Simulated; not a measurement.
# Zr2CCl2 MXene bilayer (AB) in a perpendicular field, part 2 of 4

Aim: how the Zr2CCl2 MXene bilayer (AB) screens a field along its normal, and what the field does to its bands. A positive field points along +c.

Plane-wave DFT, PBE-D3(BJ), built-in PAW (the session's first sound run).

So far. Step 2 (Relaxing the slab): The lattice constant a goes from 3.289 to 3.409 Å.

## (3) Single point, field 0, start network

A sawtooth potential applies the field, turning back in the middle of the vacuum. With the dipole correction the typed value is the field outside the slab. The induced dipole is small, so the SCF threshold is tight.

The cell differs from the one that the last finished run ended in (c 61.766 → 33.392 Å).

The input, input.yaml:

```yaml
crystal:
  lattice:
    - [3.4089361831, 0.0, 0.0]
    - [-1.7044680915, 2.9522253344, 0.0]
    - [0.0, 0.0, 33.3915587387]
  atoms:
    - { symbol: Cl, position: [0.3333333333, 0.6666666667, 0.2695291966] }
    - { symbol: Zr, position: [0.6666666667, 0.3333333333, 0.323164927] }
    - { symbol: C, position: [0.0, 0.0, 0.358988921] }
    - { symbol: Zr, position: [0.3333333333, 0.6666666667, 0.3948305599] }
    - { symbol: Cl, position: [0.6666666667, 0.3333333333, 0.4483005985] }
    - { symbol: Cl, position: [0.6666666667, 0.3333333333, 0.5516994015] }
    - { symbol: Zr, position: [0.0, 0.0, 0.6051694401] }
    - { symbol: C, position: [0.3333333333, 0.6666666667, 0.641011079] }
    - { symbol: Zr, position: [0.6666666667, 0.3333333333, 0.676835073] }
    - { symbol: Cl, position: [0.0, 0.0, 0.7304708034] }
kpoints:
  mp_grid: { grid: [18, 18, 1] }
  band_path:
    path: [[0, 0, 0], [0.5, 0, 0], [0.33333333, 0.33333333, 0], [0, 0, 0]]
    npoints: 16
hamiltonian:
  xc: pbe
  dispersion: d3bj
scf:
  occupations: { method: fermi_dirac, width: 0.02585 }
  convergence: { dr2_threshold: 1.0e-10 }
efield:
  axis: 3
  dipole_correction: true
  ramp_position: 0.97
  ramp_width: 0.06
  amplitude: 0
output:
  dos: { projected: true, e_range: [-6, 5] }
  bader: true
  write_potential: true
  write_density: true
  volumetric_format: npy
  elf: true
```

Run with:

```sh
$ dft run input.yaml --threads 8 --pin off --max-ram 12288MiB --backend cpu --events-out ev --progress --plain --runs-dir out
```

Numbers of over 12 decimals in the logs are rounded to 6 here.

The program printed:

```text
[...]
Crystal: 10 atoms, lattice volume = 336.051 Å³
Basis set: ecut = 420 eV, 6603 PW (Γ)
Bands: 52, of which v1, the nominal top of the filled ones, is band 42 counted from 1 (41 counted from 0)
Symmetry: 6 space group operations
k-points: 37 of 324 (time reversal used)
[...]
SCF iter   1: F=—  HF=-21573.386815 eV  |F-HF|=—  |Δ(HF+E_count)|=         —  Δρ=2.68e-3  dr2=1.21e-1  ethr=1.77e-3  p=0.000 e·Å  D=1.83e-13 V/Å  ΔV_dip=-0.00 eV  dr2_dipole=2.64e-7  V_vac-E_F(+/−)=4.75/4.75 eV  ⟨swp⟩=6.9  Hψ=8099  notcnv=0  defer=5
efield: sawtooth ramp at fractional position 0.9700 (set: `efield.ramp_position`, or a place that a band, a saddle search or an elastic batch's reference lends), width 0.0600; the density the first Hamiltonian is built on has a dipole p = 0.000 e·Å; the dipole correction subtracts the counter field D = 1.83e-13 V/Å, which shifts the + side's vacuum level by -0.00 eV against the − side's; the planar-averaged density in the ramp window peaks in size at 6.4e-6 e/Å³
[...]
SCF iter   2: F=—  HF=-21573.388267 eV  |F-HF|=—  |Δ(HF+E_count)|=   1.45e-3  Δρ=3.30e-3  dr2=6.95e-2  ethr=1.44e-4  p=-0.000 e·Å  D=-4.85e-5 V/Å  ΔV_dip=0.00 eV  dr2_dipole=4.22e-7  V_vac-E_F(+/−)=4.00/4.00 eV  ⟨swp⟩=3.1  Hψ=3507  notcnv=0  defer=122
[...]
SCF iter  10: F=-21573.373092 eV  HF=-21573.373092 eV  |F-HF|=7.28e-12  |Δ(HF+E_count)|=  1.16e-10  Δρ=1.29e-7  dr2=5.08e-11  ethr=1.00e-12  p=0.000 e·Å  D=3.60e-8 V/Å  ΔV_dip=-0.00 eV  dr2_dipole=2.58e-14  V_vac-E_F(+/−)=4.20/4.20 eV  ⟨swp⟩=11.8  Hψ=6278  notcnv=0
SCF 1 converged in 10 iterations: F = -21573.373092 eV  dr2 = 5.08e-11
[...]
NSCF: frozen V_eff on 49 k-points
efield: sawtooth ramp at fractional position 0.9700 (kept from the solve that this one continues, or follows in the run), width 0.0600; the density the first Hamiltonian is built on has a dipole p = 0.000 e·Å; the dipole correction subtracts the counter field D = 3.60e-8 V/Å, which shifts the + side's vacuum level by -0.00 eV against the − side's; the planar-averaged density in the ramp window peaks in size at 1.7e-7 e/Å³
WARN: The output density's exchange-correlation potential varies sharply where the density is thin. Do not read a vacuum level from v_tot or v_xc, or from such a field of the output density. On a cell that repeats whose density bears no net charge and no dipole along the vacuum's axis use v_es (v_loc + v_h of the components); under efield.dipole_correction with no amplitude use v_es + v_field, which holds any externa [...]
SCF converged after 10 iterations
Free energy (F): -21573.373092 eV
[...]
Internal energy: -21573.364319 eV  (E = F + TS)
E sigma→0 (E₀):  -21573.368705 eV
Entropy (-TS):   -0.008773 eV (-0.877 meV/atom)
Fermi energy:    4.129695 eV
Dipole field:    D = -0.000000 V/Å  (p = -0.000000 e·Å, saw-weighted, corrected)
Work function:   Φ+ = 4.1967 eV   Φ− = 4.1967 eV
Levels:          The Fermi level and band energies are counted from a zero that moves with the ramp; work functions are not
[...]
--- Band table (eV; the first three rows and the last of 37) ---
  k-point 0: bands = [... 38 lower, 1.3771, 1.3771, 4.0790, 4.0790, 4.0796, 4.0796, 4.5298, 4.5901, ... 6 higher]
  k-point 1: bands = [... 38 lower, 1.3238, 1.3413, 3.9883, 3.9899, 4.1464, 4.1478, 4.5552, 4.6172, ... 6 higher]
  k-point 2: bands = [... 38 lower, 1.2416, 1.2569, 3.7273, 3.7319, 4.3381, 4.3407, 4.6440, 4.7093, ... 6 higher]
  k-point 36: bands = [... 38 lower, 1.0751, 1.0751, 4.6026, 4.6026, 4.9672, 5.0220, 5.0220, 5.0904, ... 6 higher]
--- Bader charges: 10 sites ---
  site symbol  charge [e]  shift [e]
     0     Cl     -0.7023     0.0003
     1     Zr      1.7700     0.0010
     2      C     -2.1343     0.0015
     3     Zr      1.7692     0.0011
     4     Cl     -0.7026     0.0003
     5     Cl     -0.7026     0.0003
     6     Zr      1.7692     0.0011
     7      C     -2.1344     0.0015
     8     Zr      1.7700     0.0010
     9     Cl     -0.7023     0.0003
  estimated error of the sums over rays = 7.7e-4 e
```

It took 26 s on 8 threads of AMD EPYC 7R32 (Zen 2), shared host; peak memory 1.6 GiB; 3.3 min of CPU time.

In the SCF lines HF is the Harris–Foulkes energy and dr2 the Hartree energy of the density residual, in eV; the loop may stop once dr2 is under the threshold and the program's other checks hold. Hψ counts applications of the Hamiltonian.

This step gave:

```yaml
energy_at_zero_smearing: -21573.3687 eV
work_function_upper_face: 4.197 eV
dipole_along_the_normal: -2.43e-7 e·Å
```

Running mean over a fixed 2.5 Å (it still follows the layers) of the planar mean; the ramp of the sawtooth is left out. Electron's electrostatic potential energy less the Fermi level against z:

| z (Å) | electron's electrostatic potential energy less the Fermi level (eV) |
| --- | --- |
| 4 | 4.20 |
| 5 | 4.20 |
| 6 | 4.18 |
| 7 | 3.77 |
| 8 | -0.184 |
| 9 | -4.21 |
| 10 | -9.81 |
| 11 | -10.6 |
| 12 | -11.5 |
| 13 | -10.5 |
| 14 | -9.79 |
| 15 | -4.09 |
| 16 | -0.188 |
| 17 | 1.45 |
| 18 | -2.49 |
| 19 | -8.11 |
| 20 | -10.1 |
| 21 | -11.3 |
| 22 | -11.1 |
| 23 | -10.0 |
| 24 | -6.77 |
| 25 | -1.80 |
| 26 | 2.70 |
| 27 | 4.14 |
| 28 | 4.19 |
| 29 | 4.20 |
| 30 | 4.20 |

The density of states has structure finer than the step of the table below, so its rows give means over 0.25 eV, whole bins alone (the curve runs from -6 to 1.83 eV). Peaks (eV: height): -5.560: 21.1, -5.420: 18.8, -4.540: 17.6, -3.880: 14.5, -3.570: 16.8, -3.440: 21.7, -3.080: 20.0.

Table of density of states by energy, zero at the Fermi level; means over each step:

energy (eV), density of states (states/eV a cell) and a bar:
```
    -5.75       11.6 #########################
    -5.50       13.7 ##############################
    -5.25        8.3 ##################
    -5.00        7.8 #################
    -4.75       10.3 #######################
    -4.50        9.0 ####################
    -4.25        2.9 ######
    -4.00        4.8 ##########
    -3.75        8.7 ###################
    -3.50       12.3 ###########################
    -3.25       10.2 ######################
    -3.00       10.2 ######################
    -2.75        0.9 ##
    -2.50        0.0 
    -2.25        0.3 #
    -2.00        1.3 ###
    -1.75        1.6 ###
    -1.50        1.8 ####
    -1.25        2.0 ####
    -1.00        2.5 #####
    -0.75        2.8 ######
    -0.50        1.7 ####
    -0.25        1.1 ##
     0.00        2.9 ######
     0.25        3.3 #######
     0.50        3.0 ######
     0.75        3.1 #######
     1.00        2.5 #####
     1.25        2.2 #####
     1.50        2.3 #####
```

Projected DOS per atom over height of the atomic layer and energy from the Fermi level. Layers: Cl Zr C Zr Cl Cl Zr C Zr Cl from below.

Ten even steps from '0' (0.00 states/eV) to '9' (2.98 states/eV), each cell a mean:
```
0202002020
0101001010
0101001010
0202002020
0202002020
0101001010
0101001010
0101001010
0101001010
0101001010
0101001010
0000000000
0000000000
1272112721
0393113930
1262112621
1120110211
4000330004
7101771017
4001661004
9101661019
6101771016
```
Columns: height of the atomic layer (Å) from 9 to 24.4 (not evenly spaced); rows upwards: energy from the Fermi level (eV) from -5.96 to 1.78.

The electronic bands at the labelled points (eV, zero at the Fermi level):

| point | band 39 | band 40 | band 41 | band 42 | band 43 | band 44 | band 45 | band 46 |
| --- | --- | --- | --- | --- | --- | --- | --- | --- |
| Γ | -2.75 | -2.75 | -0.05 | -0.05 | -0.05 | -0.05 | 0.40 | 0.46 |
| halfway | -3.00 | -2.99 | -1.35 | -1.33 | 0.92 | 1.00 | 1.08 | 1.09 |
| M | -2.84 | -2.83 | -2.24 | -2.22 | 2.13 | 2.15 | 2.80 | 2.81 |
| halfway | -3.06 | -3.05 | -1.13 | -1.10 | 1.61 | 1.62 | 2.15 | 2.20 |
| K | -3.05 | -3.05 | 0.47 | 0.47 | 0.84 | 0.89 | 0.89 | 0.96 |
| halfway | -3.29 | -3.28 | -0.82 | -0.75 | -0.07 | -0.06 | 1.73 | 1.87 |
| Γ | -2.75 | -2.75 | -0.05 | -0.05 | -0.05 | -0.05 | 0.40 | 0.46 |

Electrostatic potential energy in the ca plane at fractional y = 0.667, with atoms of Cl and Zr and C within 0.2 Å of it. With pseudopotentials it is smooth inside the atoms' cores, unlike the true potential.

Ten even steps from '0' (-49 eV) to '9' (8 eV), each cell a mean:
```
99999999999999999988777899988998889999999888
99999999999999999987667889999998889999999888
99999999999999999988778899888899899999999988
99999999999999876888888988645789999999999999
99999999999998521378999985100378999999999999
99999999999998300168999974000168999999999999
99999999999998400268999984000268999999999999
99999999999999743688889987312578999999999999
99999999999999988888888998777889999999999999
```
Columns run along c (16.0 Å, from fractional 0.10 to 0.58 of the cell; values clipped at the 3rd and 97th percentile), rows up along a (3.4 Å). Atoms in or near the plane, at fractional coordinates: Cl at (0.27, 0.33), Zr at (0.39, 0.33).

Valence density in the ca plane at fractional y = 0.667, with atoms of Cl and Zr and C within 0.2 Å of it. It is the smooth field of the valence electrons, not physical close to the nuclei.

Values in e/Å³, 5 rows by 16 columns, each cell a mean:
```
0.0 0.0 0.0 0.0 0.0 0.0 0.0 0.1 0.3 0.5 0.4 0.2 0.3 0.4 0.1 0.1
0.0 0.0 0.0 0.0 0.0 0.0 0.1 0.4 0.2 0.3 0.4 0.4 0.2 0.3 0.0 0.0
0.0 0.0 0.0 0.0 0.0 0.0 0.7 1.4 0.4 0.2 0.7 3.0 0.6 0.1 0.0 0.0
0.0 0.0 0.0 0.0 0.0 0.0 0.9 1.2 0.4 0.1 1.0 3.7 0.9 0.1 0.0 0.0
0.0 0.0 0.0 0.0 0.0 0.0 0.3 0.8 0.3 0.2 0.4 1.1 0.3 0.2 0.0 0.0
```
Columns run along c (16.0 Å, from fractional 0.06 to 0.54 of the cell), rows up along a (3.4 Å). Atoms in or near the plane, at fractional coordinates: Cl at (0.27, 0.33), Zr at (0.39, 0.33).

ELF in the ca plane at fractional y = 0.667, with atoms of Cl and Zr and C within 0.2 Å of it. It is the smooth field of the valence electrons, not physical close to the nuclei.

Ten even steps from '0' (0.00) to '9' (0.88), each cell a mean:
```
00000000000000000122320122257642126898740026
00000000000000000000100233257752126899840026
00000000000000001356641112256421114788630015
00000000000000025899995111243246521455310002
00000000000000147999898412331588871111000000
00000000000000258995488522322771583000000000
00000000000000258997688522322685782000000000
00000000000000136999997211332378841232100001
00000000000000013688873111245323213677520013
```
Columns run along c (16.0 Å, from fractional 0.06 to 0.54 of the cell), rows up along a (3.4 Å). Atoms in or near the plane, at fractional coordinates: Cl at (0.27, 0.33), Zr at (0.39, 0.33).

The work function of the upper face is 4.20 eV.

## (4) Single point, field 0.03 V/Å

Edit input.yaml of step 3 so:

```diff
@@ -32,6 +32,4 @@
   ramp_width: 0.06
-  amplitude: 0
+  amplitude: 0.03
 output:
-  dos: { projected: true, e_range: [-6, 5] }
-  bader: true
   write_potential: true
@@ -39,2 +37 @@
   volumetric_format: npy
-  elf: true
```

The program printed:

```text
[...]
Crystal: 10 atoms, lattice volume = 336.051 Å³
Basis set: ecut = 420 eV, 6603 PW (Γ)
Bands: 52, of which v1, the nominal top of the filled ones, is band 42 counted from 1 (41 counted from 0)
Symmetry: 6 space group operations
k-points: 37 of 324 (time reversal used)
[...]
k-point 0: bands = [... 38 lower, 1.3772, 1.3772, 4.0787, 4.0787, 4.0799, 4.0799, 4.5298, 4.5901, ... 6 higher]
  k-point 1: bands = [... 38 lower, 1.3236, 1.3415, 3.9881, 3.9900, 4.1462, 4.1479, 4.5551, 4.6172, ... 6 higher]
  k-point 2: bands = [... 38 lower, 1.2414, 1.2571, 3.7272, 3.7320, 4.3380, 4.3408, 4.6440, 4.7093, ... 6 higher]
  k-point 36: bands = [... 38 lower, 1.0746, 1.0756, 4.6011, 4.6040, 4.9672, 5.0206, 5.0233, 5.0904, ... 6 higher]
[key lines of the parts left out:]
SCF converged after 16 iterations
Free energy (F): -21573.373507 eV
Fermi energy:    4.129673 eV
Dipole field:    D = 0.014924 V/Å  (p = 0.027715 e·Å, saw-weighted, corrected)
```

Wall time 25 s (8 threads); peak memory 1.5 GiB; 3.2 min of CPU time.

The dipole is 0.0277 e·Å.

## (5) Single point, field -0.03 V/Å

Edit input.yaml of step 4 so:

```diff
@@ -32,3 +32,3 @@
   ramp_width: 0.06
-  amplitude: 0.03
+  amplitude: -0.03
 output:
```

The program printed:

```text
[...]
Crystal: 10 atoms, lattice volume = 336.051 Å³
Basis set: ecut = 420 eV, 6603 PW (Γ)
Bands: 52, of which v1, the nominal top of the filled ones, is band 42 counted from 1 (41 counted from 0)
Symmetry: 6 space group operations
k-points: 37 of 324 (time reversal used)
[...]
k-point 0: bands = [... 38 lower, 1.3772, 1.3772, 4.0787, 4.0787, 4.0799, 4.0799, 4.5298, 4.5901, ... 6 higher]
  k-point 1: bands = [... 38 lower, 1.3236, 1.3415, 3.9881, 3.9900, 4.1462, 4.1479, 4.5551, 4.6172, ... 6 higher]
  k-point 2: bands = [... 38 lower, 1.2414, 1.2571, 3.7272, 3.7320, 4.3380, 4.3408, 4.6440, 4.7093, ... 6 higher]
  k-point 36: bands = [... 38 lower, 1.0746, 1.0756, 4.6011, 4.6040, 4.9672, 5.0206, 5.0233, 5.0904, ... 6 higher]
[key lines of the parts left out:]
SCF converged after 16 iterations
Free energy (F): -21573.373507 eV
Fermi energy:    4.129673 eV
Dipole field:    D = -0.014924 V/Å  (p = -0.027715 e·Å, saw-weighted, corrected)
```

The job ended after 25 s (8 threads; peak memory 1.5 GiB).

The dipole is -0.0277 e·Å.

## (6) Atoms held, field 0.15 V/Å

Edit input.yaml of step 5 so:

```diff
@@ -30,5 +30,5 @@
   dipole_correction: true
-  ramp_position: 0.97
-  ramp_width: 0.06
-  amplitude: -0.03
+  ramp_position: 0.9617
+  ramp_width: 0.0767
+  amplitude: 0.15
 output:
```

The program printed:

```text
[...]
Crystal: 10 atoms, lattice volume = 336.051 Å³
Basis set: ecut = 420 eV, 6603 PW (Γ)
Bands: 52, of which v1, the nominal top of the filled ones, is band 42 counted from 1 (41 counted from 0)
Symmetry: 6 space group operations
k-points: 37 of 324 (time reversal used)
[...]
k-point 0: bands = [... 38 lower, 1.3807, 1.3807, 4.0761, 4.0761, 4.0813, 4.0813, 4.5285, 4.5900, ... 6 higher]
  k-point 1: bands = [... 38 lower, 1.3195, 1.3448, 3.9855, 3.9915, 4.1438, 4.1492, 4.5539, 4.6171, ... 6 higher]
  k-point 2: bands = [... 38 lower, 1.2377, 1.2599, 3.7249, 3.7331, 4.3357, 4.3419, 4.6427, 4.7093, ... 6 higher]
  k-point 36: bands = [... 38 lower, 1.0722, 1.0769, 4.5949, 4.6090, 4.9666, 5.0146, 5.0281, 5.0898, ... 6 higher]
[key lines of the parts left out:]
SCF converged after 16 iterations
Free energy (F): -21573.383485 eV
Fermi energy:    4.128940 eV
Dipole field:    D = 0.074621 V/Å  (p = 0.138581 e·Å, saw-weighted, corrected)
```

Run time: 24 s. Hardware: 8 threads; peak memory 1.5 GiB; 3 min of CPU time.

The dipole is 0.139 e·Å.

## (7) Atoms held, field 0.25 V/Å

Edit input.yaml of step 6 so:

```diff
@@ -32,3 +32,3 @@
   ramp_width: 0.0767
-  amplitude: 0.15
+  amplitude: 0.25
 output:
```

The program printed:

```text
[...]
Crystal: 10 atoms, lattice volume = 336.051 Å³
Basis set: ecut = 420 eV, 6603 PW (Γ)
Bands: 52, of which v1, the nominal top of the filled ones, is band 42 counted from 1 (41 counted from 0)
Symmetry: 6 space group operations
k-points: 37 of 324 (time reversal used)
[...]
k-point 0: bands = [... 38 lower, 1.3853, 1.3853, 4.0735, 4.0735, 4.0820, 4.0820, 4.5263, 4.5901, ... 6 higher]
  k-point 1: bands = [... 38 lower, 1.3139, 1.3491, 3.9827, 3.9924, 4.1411, 4.1500, 4.5517, 4.6172, ... 6 higher]
  k-point 2: bands = [... 38 lower, 1.2327, 1.2635, 3.7219, 3.7342, 4.3330, 4.3427, 4.6405, 4.7093, ... 6 higher]
  k-point 36: bands = [... 38 lower, 1.0697, 1.0775, 4.5891, 4.6127, 4.9656, 5.0092, 5.0316, 5.0889, ... 6 higher]
[key lines of the parts left out:]
SCF converged after 17 iterations
Free energy (F): -21573.401963 eV
Fermi energy:    4.127739 eV
Dipole field:    D = 0.124374 V/Å  (p = 0.230979 e·Å, saw-weighted, corrected)
```

Run time: 26 s. Hardware: 8 threads; peak memory 1.5 GiB; 3.4 min of CPU time.

The dipole is 0.231 e·Å.

## (8) Atoms held, field -0.25 V/Å

Edit input.yaml of step 7 so:

```diff
@@ -32,4 +32,6 @@
   ramp_width: 0.0767
-  amplitude: 0.25
+  amplitude: -0.25
 output:
+  dos: { projected: true, e_range: [-6, 5] }
+  bader: true
   write_potential: true
@@ -37 +39,2 @@
   volumetric_format: npy
+  elf: true
```

The program printed:

```text
[...]
Crystal: 10 atoms, lattice volume = 336.051 Å³
Basis set: ecut = 420 eV, 6603 PW (Γ)
Bands: 52, of which v1, the nominal top of the filled ones, is band 42 counted from 1 (41 counted from 0)
Symmetry: 6 space group operations
k-points: 37 of 324 (time reversal used)
[...]
--- Bader charges: 10 sites ---
  site symbol  charge [e]  shift [e]
     0     Cl     -0.6940     0.0003
     1     Zr      1.7759     0.0010
     2      C     -2.1347     0.0015
     3     Zr      1.7694     0.0011
     4     Cl     -0.7026     0.0003
     5     Cl     -0.7026     0.0003
     6     Zr      1.7690     0.0011
     7      C     -2.1338     0.0015
     8     Zr      1.7639     0.0010
     9     Cl     -0.7105     0.0003
  estimated error of the sums over rays = 7.7e-4 e
[key lines of the parts left out:]
SCF converged after 17 iterations
Free energy (F): -21573.401963 eV
Fermi energy:    4.128158 eV
Dipole field:    D = -0.124374 V/Å  (p = -0.230979 e·Å, saw-weighted, corrected)
```

Run time: 36 s. Hardware: 8 threads; peak memory 1.6 GiB; 4.6 min of CPU time.

The dipole is -0.231 e·Å.

(Part 2 of 4 ends here.)

[Logs are printed without paths, hosts, clocks, repeated set-up lines and the standing remarks that a program may print on its own settings, such as how far it seeks lower states.]

[Hosts, paths, dates, database ids (printed as entryN), source tags and the programs' standing remarks are cut or masked in the printed files.]

[Maps of the electrostatic potential energy from the program leave out the sawtooth potential of an applied field or a dipole correction, so their vacuum need not be flat; planar profiles and work functions include it.]

[The density of states shown here was stored with 400 of the rows of the run's finer table, so its peaks can read low, often by over a quarter, or be missed, and its means over a window can be off by a tenth or more.]
